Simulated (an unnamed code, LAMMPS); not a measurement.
# Energy and forces of rapidly quenched Fe77P23 (at. %) (66 atoms), part 2 of 2

What does DFT give for rapidly quenched Fe77P23 (at. %) (66 atoms) as built?

unnamed code; Kohn-Sham DFT, PBE, PAW (set soft_2), plane waves.

The cell: 51 Fe and 15 P. The quench rate of 300 K/ps far exceeds what a furnace or splat quench reaches. The starting topology of bonds comes from the classical model.

So far. Step 3 (Plane-wave single point): Neighbours are counted within 3.38 Å (Fe-Fe), 3.18 Å (Fe-P).

## Step 3: Plane-wave single point (continued)

Magnetic moments by element and coordination:

| element | coordination | atoms | mean moment (μB) | spread | least | most |
| --- | --- | --- | --- | --- | --- | --- |
| Fe | all | 51 | 2.19 | 0.292 | 1.47 | 2.68 |
| Fe | 10 | 3 | 2.12 | 0.153 | 1.92 | 2.28 |
| Fe | 11 | 7 | 1.82 | 0.126 | 1.60 | 1.97 |
| Fe | 12 | 14 | 2.23 | 0.238 | 1.87 | 2.67 |
| Fe | 13 | 19 | 2.20 | 0.286 | 1.47 | 2.65 |
| Fe | 14 | 8 | 2.44 | 0.207 | 2.10 | 2.68 |
| P | all | 15 | -0.0828 | 0.0118 | -0.0971 | -0.0573 |
| P | 4 | 1 | -0.0879 | 0 | -0.0879 | -0.0879 |
| P | 5 | 4 | -0.0949 | 0.0016 | -0.0971 | -0.0931 |
| P | 6 | 1 | -0.0818 | 0 | -0.0818 | -0.0818 |
| P | 7 | 5 | -0.0751 | 0.0118 | -0.0937 | -0.0573 |
| P | 8 | 3 | -0.081 | 0.0114 | -0.097 | -0.0711 |
| P | 9 | 1 | -0.075 | 0 | -0.075 | -0.075 |

States in the cell by windows of 1 eV, zero at the Fermi level; the larger projections on atomic orbitals stand beside the total:

| from (eV) | to (eV) | total up | total down | Fe d | P p | Fe s |
| --- | --- | --- | --- | --- | --- | --- |
| -10 | -9 | 0.5 | 0.1 | 0.1 | 0.0 | 0.1 |
| -9 | -8 | 0.0 | 0.0 | 0.0 | 0.0 | 0.0 |
| -8 | -7 | 1.2 | 0.5 | 0.1 | 0.4 | 1.1 |
| -7 | -6 | 7.8 | 5.8 | 2.0 | 5.1 | 5.8 |
| -6 | -5 | 16.4 | 11.2 | 8.2 | 11.5 | 6.7 |
| -5 | -4 | 30.2 | 14.0 | 25.8 | 11.0 | 6.1 |
| -4 | -3 | 55.8 | 17.9 | 57.7 | 8.6 | 5.2 |
| -3 | -2 | 62.2 | 33.1 | 80.9 | 6.7 | 4.4 |
| -2 | -1 | 65.6 | 49.6 | 103.5 | 4.6 | 2.9 |
| -1 | 0 | 43.5 | 40.7 | 73.7 | 4.7 | 2.5 |
| 0 | 1 | 17.3 | 47.7 | 53.0 | 6.3 | 2.6 |
| 1 | 2 | 12.3 | 64.0 | 62.9 | 7.2 | 3.0 |
| 2 | 3 | 8.5 | 25.7 | 20.0 | 6.9 | 3.7 |
| 3 | 4 | 7.7 | 10.4 | 5.5 | 3.6 | 4.2 |
| 4 | 5 | 8.4 | 8.9 | 3.1 | 2.3 | 5.3 |

Between -26 and -10 eV lie 29 more states.

The stored curve holds about 486 of the 891 electrons; the rest, give or take the few that broadening carries across the Fermi level, lie in deeper levels below its range.

The levels nearest the highest filled one (over half full), pooled over k-points and spins:

| level less the highest filled one (eV) | occupation |
| --- | --- |
| -0.0152 | 0.596 |
| -0.0108 | 0.571 |
| -0.0105 | 0.569 |
| -0.0066 | 0.548 |
| -0.0038 | 0.532 |
| 0 | 0.51 |
| 0.0044 | 0.485 |
| 0.008 | 0.465 |
| 0.0102 | 0.453 |
| 0.0121 | 0.442 |
| 0.0129 | 0.438 |
| 0.0143 | 0.43 |

Spin density in the ac plane at fractional y = 0.699, with atoms of Fe and P within 0.2 Å of it.

Ten even steps from '_' (0.0 e/Å³) to '@' (3.8 e/Å³), each cell a mean:
```
______________________________________________________
______________________________________________________
______________________________________________________
______________________________________________________
______________________________________________________
______________________________________________________
______________________________________________________
______________________________________________________
____________________________________________________..
::______________________________________________..==++
--______________________________________________..##@@
..________________________________________________::--
______________________________________________________
______________________________________________________
________________..--::________________________________
________________::@@**..______________________________
____....________..==--________________________________
__..::..______________________________________________
______________________________________________________
______________________________________________________
______________________________________________________
______________________________________________________
______________________________________________________
______________________________________________________
```
Columns run along a (9.6 Å), rows up along c (9.6 Å). Atoms in or near the plane, at fractional coordinates: Fe at (0.36, 0.34), Fe at (0.96, 0.56), P at (0.75, 0.44), P at (0.01, 0.83), P at (0.36, 0.57), P at (0.84, 0.12), P at (0.64, 0.79).

Valence density in the ac plane at fractional y = 0.699, with atoms of Fe and P within 0.2 Å of it. It is the smooth field of the valence electrons, not physical close to the nuclei.

Ten steps, logarithmic in the rise over the least value, from '_' (0 e/Å³) to '@' (23 e/Å³), each cell a mean:
```
..______________________________......................
::....__________________________....................::
::::::..______________________..::::::::..........::::
__..::..____________________..::::::::::::......::::::
..::::..____________________..::::__::::::........::::
::::::..____________________..::::..::::::........::::
::::..______________________..::::::::::....____....::
....____________........______............______......
--..__________..::::::::..__________....______..::====
**::..______..::::....::::..__________........::++%%%%
##--....__....::::....::::..________..........::**@@@@
++::..........::::::::::::__________..::::::::::==**##
::..............::::::::..________..::::..::::::::::::
................::----::..________..::::....::::......
..............::++####==..________..::::::::::....__..
..::--::......--##@@@@**::__________..::::::....__....
--++**++::....::**%%%%++::..____________....______....
--++**++::......::====::..__________________..........
..------................________________....::::......
........................______________....::::::::....
____________....----::..______________..::::....::::..
____________..::==++--....________......::::....::::..
______________..----::..________........::::::::::..__
________________........________............::::....__
```
Columns run along a (9.6 Å), rows up along c (9.6 Å). Atoms in or near the plane, at fractional coordinates: Fe at (0.36, 0.34), Fe at (0.96, 0.56), P at (0.75, 0.44), P at (0.01, 0.83), P at (0.36, 0.57), P at (0.84, 0.12), P at (0.64, 0.79).

The cell holds a total moment of 111 μB; no search proves this magnetic order the lowest. Within 0.4 eV of the Fermi level the largest share is Fe d (86 % of the projected weight).

## Step 4: Structure statistics

These statistics describe the geometry on which the runs were made.

Density 6.29 g/cm³, 13.26 Å³ an atom.

g(r), total and by pair (bins of 0.1 Å):

| r (Å) | total | Fe-Fe | Fe-P | P-P |
| --- | --- | --- | --- | --- |
| 2.05 | 0.00 | 0.00 | 0.00 | 0.00 |
| 2.15 | 0.68 | 0.11 | 1.73 | 0.00 |
| 2.25 | 1.19 | 0.52 | 2.50 | 0.00 |
| 2.35 | 2.26 | 2.14 | 2.79 | 0.00 |
| 2.45 | 3.52 | 3.83 | 3.50 | 0.00 |
| 2.55 | 2.86 | 3.40 | 2.37 | 0.00 |
| 2.65 | 2.27 | 3.05 | 1.29 | 0.00 |
| 2.75 | 1.61 | 2.35 | 0.60 | 0.00 |
| 2.85 | 1.46 | 2.24 | 0.34 | 0.00 |
| 2.95 | 0.70 | 1.04 | 0.00 | 1.45 |
| 3.05 | 0.48 | 0.75 | 0.00 | 0.66 |
| 3.15 | 0.55 | 0.48 | 0.00 | 4.97 |
| 3.25 | 0.42 | 0.35 | 0.00 | 4.09 |
| 3.35 | 0.20 | 0.19 | 0.00 | 1.65 |
| 3.45 | 0.27 | 0.09 | 0.31 | 2.08 |
| 3.55 | 0.58 | 0.26 | 0.79 | 2.93 |
| 3.65 | 0.67 | 0.20 | 1.22 | 2.32 |
| 3.75 | 0.86 | 0.49 | 1.42 | 1.31 |
| 3.85 | 1.04 | 0.76 | 1.54 | 0.83 |
| 3.95 | 1.10 | 0.82 | 1.45 | 2.00 |
| 4.05 | 1.17 | 0.94 | 1.66 | 0.37 |
| 4.15 | 1.19 | 1.34 | 1.00 | 0.73 |
| 4.25 | 1.03 | 1.13 | 0.96 | 0.35 |
| 4.35 | 1.12 | 1.56 | 0.53 | 0.00 |
| 4.45 | 1.30 | 1.43 | 1.24 | 0.31 |
| 4.55 | 1.03 | 1.16 | 0.93 | 0.30 |
| 4.65 | 1.24 | 1.11 | 1.52 | 0.85 |
| 4.75 | 1.15 | 1.19 | 1.17 | 0.55 |

Bonds by pair of elements; cutoffs follow the first minimum of g(r), held within bounds set by covalent radii, and pairs that aren't listed don't count as bonded:

| pair A-B | cutoff (Å) | bonds | mean length (Å) | spread (Å) | shortest (Å) | B about A | A about B |
| --- | --- | --- | --- | --- | --- | --- | --- |
| Fe-Fe | 3.38 | 268 | 2.68 | 0.25 | 2.19 | 10.5 | 10.5 |
| Fe-P | 3.18 | 98 | 2.44 | 0.169 | 2.16 | 1.92 | 6.53 |

How many atoms have how many bonded neighbours:

| element | mean | 4 | 5 | 6 | 7 | 8 | 9 | 10 | 11 | 12 | 13 | 14 |
| --- | --- | --- | --- | --- | --- | --- | --- | --- | --- | --- | --- | --- |
| Fe | 12.4 | 0 | 0 | 0 | 0 | 0 | 0 | 3 | 7 | 14 | 19 | 8 |
| P | 6.53 | 1 | 4 | 1 | 5 | 3 | 1 | 0 | 0 | 0 | 0 | 0 |

Bond length by coordination (bonds to H left out):

| element | coordination | atoms | mean bond length (Å) |
| --- | --- | --- | --- |
| Fe | 10 | 3 | 2.54 |
| Fe | 11 | 7 | 2.59 |
| Fe | 12 | 14 | 2.62 |
| Fe | 13 | 19 | 2.67 |
| Fe | 14 | 8 | 2.71 |
| P | 4 | 1 | 2.44 |
| P | 5 | 4 | 2.42 |
| P | 6 | 1 | 2.40 |
| P | 7 | 5 | 2.42 |
| P | 8 | 3 | 2.51 |
| P | 9 | 1 | 2.45 |

For some of the pairs, g(r) has its first main peak near 2.5 Å (Fe-Fe), 2.4 Å (Fe-P) and 3.2 Å (P-P). Counting bonds as in the table, 37 % of Fe atoms have 13 and 33 % of P atoms have 7 bonded neighbours.

A closer look about Fe1, picked at random: 14 atoms, nearest first, numbered in the order of the input, with positions taken from that point.

| atom | x | y | z | distance (Å) | bonds | moment (μB) | Fx | Fy | Fz (eV/Å) |
| --- | --- | --- | --- | --- | --- | --- | --- | --- | --- |
| Fe1 | 0.00 | 0.00 | 0.00 | 0.00 | 13 | 2.65 | -0.42 | -0.22 | 0.24 |
| P53 | -1.27 | -2.10 | 0.14 | 2.46 | 5 | -0.10 | 0.79 | 0.34 | 0.19 |
| Fe38 | 1.51 | 1.34 | -1.47 | 2.50 | 14 | 2.68 | 0.54 | -0.43 | -0.05 |
| Fe12 | 1.01 | 1.97 | 1.27 | 2.55 | 14 | 2.57 | 0.50 | -0.46 | -0.01 |
| Fe48 | -1.39 | -0.88 | 2.01 | 2.60 | 11 | 1.91 | 0.27 | -0.75 | -0.62 |
| Fe24 | 2.51 | -0.62 | 0.51 | 2.64 | 13 | 2.40 | 0.80 | 0.18 | 0.86 |
| Fe34 | -1.67 | 1.12 | -1.72 | 2.64 | 13 | 2.56 | -0.88 | -0.03 | 0.31 |
| Fe11 | -2.06 | 1.33 | 1.02 | 2.65 | 13 | 2.55 | -0.28 | -0.30 | -1.12 |
| Fe21 | 1.12 | -0.34 | 2.54 | 2.80 | 10 | 2.28 | 0.00 | 0.13 | 0.52 |
| Fe47 | -0.08 | -0.10 | -2.80 | 2.80 | 11 | 1.91 | 1.05 | -0.49 | -0.91 |
| Fe31 | 0.69 | -2.43 | 1.32 | 2.86 | 13 | 2.28 | -0.10 | 0.09 | 0.31 |
| Fe8 | 1.85 | -1.71 | -1.39 | 2.88 | 13 | 2.00 | -0.30 | 0.76 | -0.49 |
| Fe19 | -0.20 | 2.87 | -0.69 | 2.96 | 14 | 2.61 | -0.10 | 0.62 | 1.18 |
| Fe20 | -0.70 | 1.30 | 2.89 | 3.24 | 13 | 1.81 | -0.08 | -0.26 | 0.26 |

The column of bonds counts only the pairs Fe-Fe within 3.38 Å, Fe-P within 3.18 Å; other neighbours, such as metal atoms beside each other in a compound, aren't counted, and periodic images can show an atom twice.

## Step 5: What came out

* free energy per atom: -3633.8614 eV/atom
* pressure: -4.845 GPa
* r.m.s. force component: 0.5579 eV/Å
* wall time of the 1 DFT run: 3.7 min

117 levels are partly filled, by over 2 % (on the run's k-points): no clear gap opens at this level. Levels of broken or missing bonds inside a gap of the host would look the same. The cell holds a total moment of 111 μB; no search proves this magnetic order the lowest. Counting bonds as in the table, 37 % of Fe atoms have 13 and 33 % of P atoms have 7 bonded neighbours.

What to keep in mind: In the spin-polarised runs the search for a state of lower energy was switched off. The force components of 0.56 eV/Å r.m.s. hold both thermal displacement and the mismatch between the potential that made the cell and DFT. The run was spin polarised, started with 51 parallel moments, ending at 110.6 μB in the cell; that starting order needn't be the real material's, and it bears on forces, charges and levels. The pressure of -4.8 GPa is that of one thermal frame, in which the classical model's bond lengths enter as well as the volume, without the kinetic term.

Measured cost of this study's runs, whether or not they are used above (Fe17P5, 66 atoms), on shared hosts:

| program | run | level | k-mesh | cutoff | hardware | wall time |
| --- | --- | --- | --- | --- | --- | --- |
| unnamed code | SCF and DOS | PBE, spin-polarised | 2×2×2 | 420 eV | 8 threads of Intel Xeon 6975P-C (Granite Rapids) | 3.7 min |

[Logs are printed without paths, hosts, clocks, repeated set-up lines and the standing remarks that a program may print on its own settings, such as how far it seeks lower states.]

[Hosts, paths, dates, database ids (printed as entryN), source tags and the programs' standing remarks are cut or masked in the printed files.]
